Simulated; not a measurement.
Entries from a set of simulations; values are calculated unless marked as measured.

```json
{"subject": "I(V) of Li(110) / 5.25 Å vacuum / Li(110)", "lattice_ang": [[1.755, -2.4819, 0.0], [1.755, 2.4819, 0.0], [0.0, 0.0, 63.925]], "atoms": [["Li", 0.0, 0.0, 0.1095], ["Li", 0.5, 0.5, 0.1483], ["Li", 0.0, 0.0, 0.1872], ["Li", 0.5, 0.5, 0.226], ["Li", 0.0, 0.0, 0.2648], ["Li", 0.5, 0.5, 0.3036], ["Li", 0.0, 0.0, 0.3425], ["Li", 0.5, 0.5, 0.3813], ["Li", 0.0, 0.0, 0.4201], ["Li", 0.5, 0.5, 0.4589], ["Li", 0.5, 0.5, 0.5411], ["Li", 0.0, 0.0, 0.5799], ["Li", 0.5, 0.5, 0.6187], ["Li", 0.0, 0.0, 0.6575], ["Li", 0.5, 0.5, 0.6964], ["Li", 0.0, 0.0, 0.7352], ["Li", 0.5, 0.5, 0.774], ["Li", 0.0, 0.0, 0.8128], ["Li", 0.5, 0.5, 0.8517], ["Li", 0.0, 0.0, 0.8905]], "method": "plane-wave DFT, PBE, PAW files; density and current solved under bias between two reservoirs (Landauer), atoms on ideal sites (and 1 further level or step)", "program": "unnamed code", "settings_of_one_run": "cutoff 420 eV, 7×7×1 k-mesh, Fermi-Dirac occupations, smearing width 0.1 eV, left face Li(110), right face Li(110), gap 5.25 A, plane to plane", "cost": "2 runs, 23 min in all on 8 threads of Arm Neoverse N1, shared host (the runs of this entry)", "notes": "The program’s warnings: xc potential rough in thin density. On every other k-point the current differs by up to 3.0 % (at 0.6 V), a sign, though no proof, that the mesh serves.", "results": {"conductance_at_0_v": "1.8e14 S/m²", "current_density_at_0p3_v": "5.25e13 A/m²", "current_density_at_0p6_v": "9.64e13 A/m²", "current_density_at_1_v": "1.30e14 A/m²", "current_density_at_1p5_v": "1.23e14 A/m²", "current_density_at_2_v": "7.94e13 A/m²", "current_density_at_2p5_v": "4.89e13 A/m²", "current_density_at_3_v": "3.41e13 A/m²", "voltage_drop_at_3_v": "2.86 V"}}
```

[Logs are printed without paths, hosts, clocks, repeated set-up lines and the standing remarks that a program may print on its own settings, such as how far it seeks lower states.]

[Hosts, paths, dates, database ids (printed as entryN), source tags and the programs' standing remarks are cut or masked in the printed files.]
